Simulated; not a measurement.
# Settings and their price: twisted Ti2CO2 MXene bilayer, 38.21° (70 atoms)

The cell holds 70 atoms: 14 C, 28 Ti and 28 O. Its edges and angles: a = 8.017 Å, b = 8.017 Å, c = 25.590 Å, α = 90.0°, β = 90.0°, γ = 120.0°. It derives from Ti2CO2 (Ti2CO2 MXene). Ti2CO2 MXene (a = 3.03 Å) under Ti2CO2 MXene (a = 3.03 Å), bilayer, commensurate cell of 7 unit cells a layer, twist 38.21 deg; facing planes 2.71 Å apart; 14 Å of vacuum; layers as built, displaced by a Gaussian of 0.01 Å. Regions: layer 1, 35 atoms (7 C, 14 Ti and 14 O); layer 2, 35 atoms (7 C, 14 Ti and 14 O). Vacuum lies along c.

Geometry: as built.

Reference run: Kohn-Sham DFT, PBE+D3(BJ), PAW (set soft_2), plane waves, cutoff 420 eV, k-mesh 3×3×1, fermi-dirac smearing of 0.025 eV.

* r.m.s. force component: 0.1921 eV/Å
* gap (highest filled to lowest empty level): 0.2813 eV
* SCF cycles: 13
* time: 1.8 min on 4 threads of Intel Xeon Platinum 8559C (Emerald Rapids), shared host

Q: Estimate how much each variant changes the results, and its time and memory.
- cutoff 200 eV
- cutoff 350 eV
- Γ point alone

Differences are against the plane-wave reference (Kohn-Sham DFT, PBE+D3(BJ), PAW (set soft_2), plane waves), whose r.m.s. force component is 0.192 eV/Å. Energies are set beside the reference only for runs with its functional, potentials and electron count. Times are for 4 threads of Intel Xeon Platinum 8559C (Emerald Rapids), shared host. The reference's time includes grids, which some other runs skip.

```
          run  Δ force, r.m.s. (meV/Å)  share of r.m.s. force (%)  Δ energy (meV/atom)  Δ gap (eV)  cycles     time  host memory (GiB)
    reference                        -                          -                    -           -      13  1.8 min                5.5
cutoff 200 eV                      653                        340                 4718      -0.035      15     48 s                3.6
cutoff 350 eV                     5.04                       2.62                 44.6     -6.0e-4      13     80 s                5.5
Γ point alone                      162                       84.4                 21.3       0.144      13     12 s                1.9
```

Among numerical settings the force difference runs from 5.0 meV/Å (cutoff 350 eV) to 653 meV/Å (cutoff 200 eV). The main run has no spin polarisation, so moments on Ti can't form in it, and no Hubbard term.

[Logs are printed without paths, hosts, clocks, repeated set-up lines and the standing remarks that a program may print on its own settings, such as how far it seeks lower states.]

[Hosts, paths, dates, database ids (printed as entryN), source tags and the programs' standing remarks are cut or masked in the printed files.]
